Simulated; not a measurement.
## What other settings do to the phonons of LiSc3 (built on the sites of a database entry of LiAl3)

Aim: a phonon run on LiSc3 (built on the sites of a database entry of LiAl3) at the usual settings, then tests of other inputs against it.

Calculated with an electronic-structure code; DFT PBEsol, scalar-relativistic, plane waves, PAW.

The structure was built from a prototype and need not be the compound's stable phase.

### Step 1. The starting structure

The structure is cubic, space group Pm-3m (No. 221). The conventional cell has a = 4.476 Å, b = 4.476 Å, c = 4.476 Å, α = 90.00°, β = 90.00°, γ = 90.00°. Nearest to Li lie 12 Sc at 3.16 Å. Sc has 4 Li at 3.16 Å and 8 Sc at 3.16 Å nearest. Farther neighbours are not listed.

### Step 2. Modes at Γ

The cell comes from relaxations at this level that are not shown. The zone centre comes first: it holds the modes that light can see, as far as symmetry allows. No field response is asked, since the mesh shows no gap.

Contents of input.yaml:

```yaml
crystal:
  lattice:
    - [4.4755295906, 0.0, 0.0]
    - [0.0, 4.4755295906, 0.0]
    - [0.0, 0.0, 4.4755295906]
  atoms:
    - { symbol: Li, position: [0.0, 0.0, 0.0] }
    - { symbol: Sc, position: [0.5, 0.5, 0.0] }
    - { symbol: Sc, position: [0.5, 0.0, 0.5] }
    - { symbol: Sc, position: [0.0, 0.5, 0.5] }
kpoints:
  mp_grid: { grid: [12, 12, 12] }
hamiltonian:
  xc: pbesol
scf:
  occupations: { method: methfessel_paxton, width: 0.2 }
output:
  eigenvalues: true
phonons:
  method: dfpt
```

Command:

```bash
> dft run input.yaml --threads 4 --pin off --max-ram 14336MiB --backend cpu --events-out ev --progress --plain --runs-dir out
```

Numbers of over 12 decimals in the logs are rounded to 6 here.

Output:

```text
zone centre: on kpoints.mp_grid the ground state, and the responses unless they are solved on pairs of k-points, stand on 343 of the mesh's 1728 k-points, reduced under 8 symmetry operations, with k and −k counted as one. Each operation leaves every solved displacement unchanged or reverses it
Engine: dft, aarch64-unknown-linux-gnu
Pseudopotentials: kind: paw
Pseudopotential: Li, paw, valence charge 3, recommended cutoff 420 eV (normal), Li.paw
Pseudopotential: Sc, paw, valence charge 11, recommended cutoff 420 eV (normal), Sc.paw
Functional definition: PBEsol
  exchange = pbesol_x
  correlation = pbesol_c
Crystal: 4 atoms, lattice volume = 89.646 Å³
Basis set: ecut = 420 eV, 1743 PW (Γ), exchange–correlation on 60×60×60 points (8 copies of the dense FFT grid, shifted against one another)
Bands: 22, of which v1, the nominal top of the filled ones, is band 18 counted from 1 (17 counted from 0)
Symmetry: 48 space group operations
k-points: 343 of 1728 (irreducible under 8 space group operations)
Non-local potential: Li, projectors of the file, l = 0: 3, l = 1: 2, l = 2: 1
Non-local potential: Sc, projectors of the file, l = 0: 3, l = 1: 2, l = 2: 3, l = 3: 1
PAW form: soft (Blöchl's): semilocal exchange-correlation on the pseudo side does not see the compensation charge
PAW frozen core: Sc, regenerated for the run's functional, and the local potential with it (the file was generated under x = pbe(κ = 0.804, μ = 0.219515), c = pbe(β = 0.066725))
PAW one-centre angular grid: Li, 110 points (default); XC on 64 Gauss nodes
PAW one-centre angular grid: Sc, 590 points (default); XC on 64 Gauss nodes
Initial density: superposition of atomic densities (neutral atoms: chi_scale 0, normalization atom), corrected by the library's trained network
Initial wavefunctions: pseudopotential atomic-orbital guess
Functional: x = pbesol(κ = 0.804, μ = 0.123457), c = pbesol(β = 0.046)
SCF iter   1: F=—  HF=-6536.180653 eV  |F-HF|=—  |Δ(HF+E_count)|=         —  Δρ=4.67e-3  dr2=2.70e-2  ethr=1.77e-3  ⟨swp⟩=3.6  Hψ=62838  notcnv=0
automatic band count: the SCF goes on with 26 bands, as 22 were too few: they end inside the smearing window of the response
preconditioner: auto → Kerker (q_TF=auto, 2.343 Å⁻¹)  [metal: Δε(μ)=0.007 eV  Ē_g=2.683 eV  σ=0.200 eV  W_gap=0.03  n_scr=18 (ndim 8)  ℏωp=12.4 eV  f_vac=0.000  D(μ)=9.57/eV (n_scr^D=122)]
SCF iter   2: F=—  HF=-6536.174060 eV  |F-HF|=—  |Δ(HF+E_count)|=   6.59e-3  S|Δr|=    0.00e0  Δρ=2.13e-3  dr2=5.68e-3  ethr=7.49e-5  ⟨swp⟩=1.0  Hψ=11662  notcnv=0  defer=2
SCF iter   3: F=—  HF=-6536.172711 eV  |F-HF|=—  |Δ(HF+E_count)|=   1.35e-3  S|Δr|=    0.00e0  Δρ=6.11e-4  dr2=4.25e-4  ethr=1.58e-5  ⟨swp⟩=2.2  Hψ=10987  notcnv=0  defer=2
SCF iter   4: F=—  HF=-6536.172612 eV  |F-HF|=—  |Δ(HF+E_count)|=   9.98e-5  S|Δr|=    0.00e0  Δρ=1.02e-4  dr2=1.78e-5  ethr=1.18e-6  ⟨swp⟩=2.0  Hψ=9550  notcnv=0  defer=2
SCF iter   5: F=—  HF=-6536.172609 eV  |F-HF|=—  |Δ(HF+E_count)|=   2.72e-6  S|Δr|=    0.00e0  Δρ=2.76e-5  dr2=7.14e-7  ethr=4.95e-8  ⟨swp⟩=2.0  Hψ=10312  notcnv=0  defer=2
SCF iter   6: F=—  HF=-6536.172610 eV  |F-HF|=—  |Δ(HF+E_count)|=   8.19e-7  S|Δr|=    0.00e0  Δρ=8.08e-6  dr2=8.04e-8  ethr=1.98e-9  ⟨swp⟩=2.8  Hψ=15293  notcnv=0  defer=2
SCF iter   7: F=—  HF=-6536.172610 eV  |F-HF|=—  |Δ(HF+E_count)|=   1.60e-8  S|Δr|=    0.00e0  Δρ=1.61e-6  dr2=2.43e-9  ethr=2.23e-10  ⟨swp⟩=2.0  Hψ=13558  notcnv=0  defer=2
SCF iter   8: F=—  HF=-6536.172610 eV  |F-HF|=—  |Δ(HF+E_count)|=  4.49e-10  S|Δr|=    0.00e0  Δρ=2.76e-7  dr2=8.42e-11  ethr=6.76e-12  ⟨swp⟩=2.0  Hψ=13723  notcnv=0  defer=2
SCF iter   9: F=-6536.172610 eV  HF=-6536.172610 eV  |F-HF|=0.00e0  |Δ(HF+E_count)|=  1.82e-12  S|Δr|=    0.00e0  Δρ=3.12e-8  dr2=7.73e-13  ethr=1.00e-12  ⟨swp⟩=6.1  Hψ=33407  notcnv=0
SCF 1 converged in 9 iterations: F = -6536.172610 eV  dr2 = 7.73e-13
  greatest PAW one-centre occupation: 1.000 electrons in one spin orbital (limit 2), on the Li atom at site 0 (counted from 0), in its partial waves of l = 0
DFPT response loops at Γ: preconditioner auto → Kerker (q_TF=auto, 2.343 Å⁻¹) (partly filled bands, converged f_vac=0.000); β = 1.00, the filter's whole step (`scf.mixing.beta` (0.50) is not read by the response loops under this deck's `scf.mixing.preconditioner`; to damp them name `kerker` or `kerker_dos`, under which they read `scf.mixing.beta`, and type it under 1.00, their step now; both keys bind the ground state too); Broyden in place of MSR1
SCF converged after 9 iterations
Stability not checked: this state was not tested for a lower state beside it, because cold or Methfessel-Paxton smearing, or corrected tetrahedra, fill the levels in a way that the test cannot read (fill_not_monotonic; see scf.lower_state_search)
Free energy (F): -6536.172610 eV
Harris-Foulkes:  -6536.172610 eV  (|F-HF|=0.00e0)
Internal energy: -6536.157870 eV  (E = F + TS)
E sigma→0 (E₀):  -6536.168925 eV
Entropy (-TS):   -0.014740 eV (-3.685 meV/atom)
Fermi energy:    7.904955 eV
--- Per-component energies (eV) ---
  E_band       = -617.704524
  E_kinetic    = 802.900286
  E_local      = -2839.780432  (includes V_loc(G=0)·N_el)
  E_nonlocal   = 222.087283
  E_hartree    = 977.234757
  E_xc         = -318.762758
  E_vxc        = -396.937051  (∫ρ·V_xc dr)
  E_paw        = -2816.385792  (= ΣΔE_a)
  E_vpaw       = -360.444169  (= ΣTr[D̂ρ^β])
  E_aug_tail   = 0.000041  (compensation charges beyond the density's cutoff)
  E_ewald      = -2563.838330
  E_core_change = 0.387075  (= ΣΔE_core)
  E_smearing   = -0.014740  (= −TS)
  E_closure    = 0.000000  (closes the sum)
  Σ components = -6536.172610   (vs F -6536.172610, Δ=0.00e0)
--- Band table (eV; the first three rows and the last of 343) ---
  k-point 0: bands = [... 14 lower, 6.1391, 7.3009, 7.3009, 7.6661, 7.6661, 7.6661, 9.8382, 9.8382, ... 4 higher]
  k-point 1: bands = [... 14 lower, 6.1680, 7.2325, 7.3548, 7.6804, 7.6804, 7.6859, 9.6773, 9.6773, ... 4 higher]
  k-point 2: bands = [... 14 lower, 6.2365, 7.0406, 7.5120, 7.7209, 7.7209, 7.7424, 9.4130, 9.4130, ... 4 higher]
  k-point 342: bands = [... 14 lower, 6.6218, 6.6218, 6.6218, 8.1147, 8.1147, 8.1147, 8.2540, 9.2752, ... 4 higher]
--- Phonons (Γ-DFPT): 3 representative perturbations + reference, on 343 of 1728 k-points (Σ response iterations 9) ---
  k mesh reduced under 8 symmetry operations, with k and −k counted as one. Each operation leaves every solved displacement unchanged or reverses it
  ASR residual: 2.155e-5 → 0.000e0 eV/Å²; symmetrization residual: 1.604e-6 eV/Å²
  ASR residual per site (eV/Å²): 4.43e-6 2.16e-5 2.16e-5 2.16e-5
  Γ frequencies (cm⁻¹): 0.00 0.00 0.00 133.40 133.40 133.40 236.50 236.50 236.50 320.18 320.18 320.18
  non-analytic LO–TO correction: not included (Born effective charges unavailable; polar crystals: no LO–TO splitting at Γ)
```

It took 63 s on 4 threads of Arm Neoverse V2, shared host; peak memory 2.8 GiB; 3.9 min of CPU time.

This step gave:

- volume per atom: 22.41 Å³
- gap on the k-mesh: 0 eV
- sum-rule residual before enforcement: 2.16e-5 eV/Å²
- point group: m-3m
- highest optical mode at the zone centre (no LO-TO term): 320.2 cm⁻¹
- lowest optical zone-centre mode: 133.4 cm⁻¹

Patterns of degenerate modes are one choice out of their space. Modes at Γ, with each element's share of the kinetic energy:

```csv
mode,frequency (cm⁻¹),symmetry,Li %,Sc %
1,0.0,acoustic,5,95
2,0.0,acoustic,5,95
3,0.0,acoustic,5,95
4,133.4,T2u,0,100
5,133.4,T2u,0,100
6,133.4,T2u,0,100
7,236.5,T1u,0,100
8,236.5,T1u,0,100
9,236.5,T1u,0,100
10,320.2,T1u,95,5
11,320.2,T1u,95,5
12,320.2,T1u,95,5
```

Displacements in mode 5 (133.4 cm⁻¹), the largest set to 1:
```
Li1  0.00  0.00  0.00
Sc2 -0.10  0.00  0.00
Sc3  0.10  0.00  1.00
Sc4  0.00  0.00 -1.00
```

Displacements in mode 11 (320.2 cm⁻¹), the largest set to 1:
```
Li1  1.00  0.00  0.00
Sc2 -0.06  0.00  0.00
Sc3 -0.06  0.00  0.00
Sc4 -0.04  0.00  0.00
```

Before it was imposed, the acoustic sum rule was missed by 2.2e-5 eV/Å². Small misses are needed for a sound result but don't prove that mesh and cutoff are converged. The lowest optical mode is real, 133 cm⁻¹.

### Step 3. Response at finite wavevector

Stability and thermal properties need the whole zone. Linear response on a 4×4×4 q mesh gives force constants as far as a supercell of that size would.

input.yaml: that of step 2 with these lines changed.

```diff
@@ -20 +20,8 @@
   method: dfpt
+  qmesh: [4, 4, 4]
+  temperatures: { t_max: 1000, t_step: 50 }
+  qpath:
+    path:
+      - [[0.0, 0.0, 0.0], [0.0, 0.5, 0.0], [0.5, 0.5, 0.0], [0.0, 0.0, 0.0], [0.5, 0.5, 0.5], [0.0, 0.5, 0.0]]
+      - [[0.5, 0.5, 0.5], [0.5, 0.5, 0.0]]
+    npoints: 10
```

Output:

```text
[...]
Crystal: 4 atoms, lattice volume = 89.646 Å³
Basis set: ecut = 420 eV, 1743 PW (Γ), exchange–correlation on 60×60×60 points (8 copies of the dense FFT grid, shifted against one another)
Bands: 22, of which v1, the nominal top of the filled ones, is band 18 counted from 1 (17 counted from 0)
Symmetry: 48 space group operations
k-points: 84 of 1728
[...]
SCF iter   1: F=—  HF=-6536.180666 eV  |F-HF|=—  |Δ(HF+E_count)|=         —  Δρ=4.67e-3  dr2=2.69e-2  ethr=1.77e-3  ⟨swp⟩=3.6  Hψ=15319  notcnv=0
[...]
SCF iter   9: F=-6536.172610 eV  HF=-6536.172610 eV  |F-HF|=0.00e0  |Δ(HF+E_count)|=  1.82e-12  S|Δr|=    0.00e0  Δρ=3.14e-8  dr2=7.68e-13  ethr=1.00e-12  ⟨swp⟩=6.2  Hψ=8240  notcnv=0
SCF 1 converged in 9 iterations: F = -6536.172610 eV  dr2 = 7.68e-13
[...]
iter 1 solved again at ethr=8.85e-8 eV; its pass at ethr=3.10e-3 eV (dr2=3.19e-5 eV) is discarded
SCF iter   1: F=—  HF=-6536.172609 eV  |F-HF|=—  |Δ(HF+E_count)|=         —  Δρ=8.24e-7  dr2=7.48e-10  ethr=8.85e-8  ⟨swp⟩=3.2  Hψ=11650  notcnv=0
eigensolver tolerance schedule: the retry pair's looser diagonalisation over-reported the residual by 42596.49 of it (diagonalisation noise at an unbounded share of the residual, at the tolerance the schedule requests for it); recorded, not acted on — ethr = c·dr2/N_el stays at c = 1.0e-1
[...]
SCF iter   2: F=—  HF=-6536.172610 eV  |F-HF|=—  |Δ(HF+E_count)|=   1.01e-6  S|Δr|=    0.00e0  Δρ=4.45e-7  dr2=2.19e-10  ethr=2.08e-12  ⟨swp⟩=2.7  Hψ=3688  notcnv=0
[...]
SCF iter   5: F=-6536.172610 eV  HF=-6536.172610 eV  |F-HF|=6.37e-12  |Δ(HF+E_count)|=  9.09e-13  S|Δr|=    0.00e0  Δρ=8.12e-8  dr2=7.62e-12  ethr=1.00e-12  ⟨swp⟩=1.9  Hψ=2397  notcnv=0
SCF 2 converged in 5 iterations: F = -6536.172610 eV  dr2 = 7.62e-12
phonons: the bands overlap, so this run is a metal and interpolates without the dipole-dipole term. If the crystal is really an insulator or semiconductor, its LO-TO splitting is missing
NSCF: frozen V_eff on 84 k-points
[...]
DFPT response loops at q = (0, 0, 0) (fractional): preconditioner auto → Kerker (q_TF=auto, 2.343 Å⁻¹) (partly filled bands, converged f_vac=0.000); β = 1.00, the filter's whole step (`scf.mixing.beta` (0.50) is not read by the response loops under this deck's `scf.mixing.preconditioner`; to damp them name `kerker` or `kerker_dos`, under which they read `scf.mixing.beta`, and type it under 1.00, their step now; both keys bind the ground state too); Broyden in place of MSR1
[...]
SCF converged after 9 iterations
[...]
Free energy (F): -6536.172610 eV
[...]
Internal energy: -6536.157870 eV  (E = F + TS)
E sigma→0 (E₀):  -6536.168925 eV
Entropy (-TS):   -0.014740 eV (-3.685 meV/atom)
Fermi energy:    7.904955 eV
[...]
--- Band table (eV; the first three rows and the last of 84) ---
  k-point 0: bands = [... 14 lower, 6.1391, 7.3009, 7.3009, 7.6661, 7.6661, 7.6661, 9.8382, 9.8382, ... 4 higher]
  k-point 1: bands = [... 14 lower, 6.1680, 7.2325, 7.3548, 7.6804, 7.6804, 7.6859, 9.6773, 9.6773, ... 4 higher]
  k-point 2: bands = [... 14 lower, 6.2365, 7.0406, 7.5120, 7.7209, 7.7209, 7.7424, 9.4130, 9.4130, ... 4 higher]
  k-point 83: bands = [... 14 lower, 6.6218, 6.6218, 6.6218, 8.1147, 8.1147, 8.1147, 8.2540, 9.2752, ... 4 higher]
--- Phonons (Γ-DFPT): 3 representative perturbations + reference (Σ response iterations 9) ---
  ASR residual: 2.145e-5 → 0.000e0 eV/Å²; symmetrization residual: 1.750e-6 eV/Å²
  ASR residual per site (eV/Å²): 3.98e-6 2.15e-5 2.15e-5 2.15e-5
[...]
--- Phonons (arbitrary-q DFPT): 10 irreducible q on the 4×4×4 mesh ---
  q = [0.0000, 0.0000, 0.0000] (star 1, of the zone-centre solve; hermiticity 5.49e-7, symmetrization 1.59e-12): -0.00 -0.00 0.00 133.40 133.40 133.40 236.50 236.50 236.50 320.18 320.18 320.18
  q = [0.0000, 0.0000, 0.2500] (star 6, 7 solved perturbations in 3612 linear systems a pass and spin channel, the states on 588 of 1728 k-point pairs; hermiticity 4.36e-7, symmetrization 1.71e-12): 49.65 49.65 64.87 114.20 126.48 126.48 207.74 215.18 215.18 318.27 318.27 319.48
[...]
q = [0.0000, 0.2500, -0.5000] (star 12, 12 solved perturbations on 588 of 1728 k-point pairs; hermiticity 4.91e-7, symmetrization 1.81e-13): -36.86 71.28 90.74 100.71 107.89 146.14 156.31 172.17 197.75 312.45 313.69 314.61
[...]
sum rule: each row above includes the acoustic sum rule's correction from the zone centre's row sums; it moved no ω² by more than (0.39 cm⁻¹)²
  mesh force constants: q→R imaginary residual 7.00e-19; ASR residual 2.145e-5 → 0.000e0 eV/Å²; symmetrization residual 4.441e-15 eV/Å²
  interpolated dispersion: 62 rows × 12 modes
  density of states and harmonic sums: on the 16×16×16 q-mesh, interpolated from the force constants of a 4×4×4 supercell (no non-analytic term)
  largest difference from the sums on the solved wave vectors: F 1.38e-1 eV, S 1.79e-4 and C_V 4.09e-5 eV/K
  zero-point energy: 0.122017 eV/cell   skipped modes (ω ≤ 0): 211, of them read as no rigid motion or as one in doubt: 208 (1.263e0 modes/cell left out, lowest -127.30 cm⁻¹)   left out of the sums: 1.05e-1 of the cell's modes: C_V's classical limit lies that fraction below 3 k_B per atom; for a crystal, a wire or a layer, F and S can be off by more, and a phonons.interpolated_qmesh denser along its periods is the remedy for the sampling
```

Wall time 28 min (4 threads); peak memory 8.5 GiB; 1.9 h of CPU time.

This step gave:

```yaml
sum_rule_residual_before_enforcement: 2.15e-5 eV/Å²
lowest_frequency_on_the_path: -127.3 cm⁻¹
highest_frequency_on_the_path_or_at_a_solved_wavevector: 320.2 cm⁻¹
lowest_mode_on_the_q_mesh_acoustic_modes_at_gamma_apart: -127.3 cm⁻¹
```

Frequencies (cm⁻¹) solved at each irreducible wavevector; negative means imaginary. Frequencies by wavevector, by row:

```csv
q in reciprocal lattice units,star,mode 1,mode 2,mode 3,mode 4,mode 10,mode 11,mode 12
0 0 0,1,0,0,0,133.4,320.2,320.2,320.2
0 0 0.25,6,49.6,49.6,64.9,114.2,318.3,318.3,319.5
0 0 -0.5,3,87.8,87.8,102.8,106,317.7,317.7,317.9
0 0.25 0.25,12,-29.5,67,80.3,104.1,314.5,316.4,317.3
0 0.25 -0.5,12,-36.9,71.3,90.7,100.7,312.4,313.7,314.6
0 -0.5 -0.5,3,-61.1,93.4,93.4,101.2,309.8,310.8,310.8
0.25 0.25 0.25,8,-35.5,-35.5,-19.5,122.3,309.9,309.9,312.5
0.25 0.25 -0.5,12,-75.4,-48.2,-41.6,101.7,305.4,307.7,308.8
0.25 -0.5 -0.5,6,-99.1,-85.5,-85.5,101,301.9,302,302
-0.5 -0.5 -0.5,1,-127.3,-127.3,-127.3,100.2,294.1,294.1,294.1
```

Symmetry leaves 10 wavevectors to solve. The lowest mode among them, the acoustic zeros apart, lies at q = (-0.5, -0.5, -0.5) and is imaginary, 127.3i cm⁻¹, so the energy falls along it.

(Part 1 of 2 ends here.)

[Logs are printed without paths, hosts, clocks, repeated set-up lines and the standing remarks that a program may print on its own settings, such as how far it seeks lower states.]

[Hosts, paths, dates, database ids (printed as entryN), source tags and the programs' standing remarks are cut or masked in the printed files.]
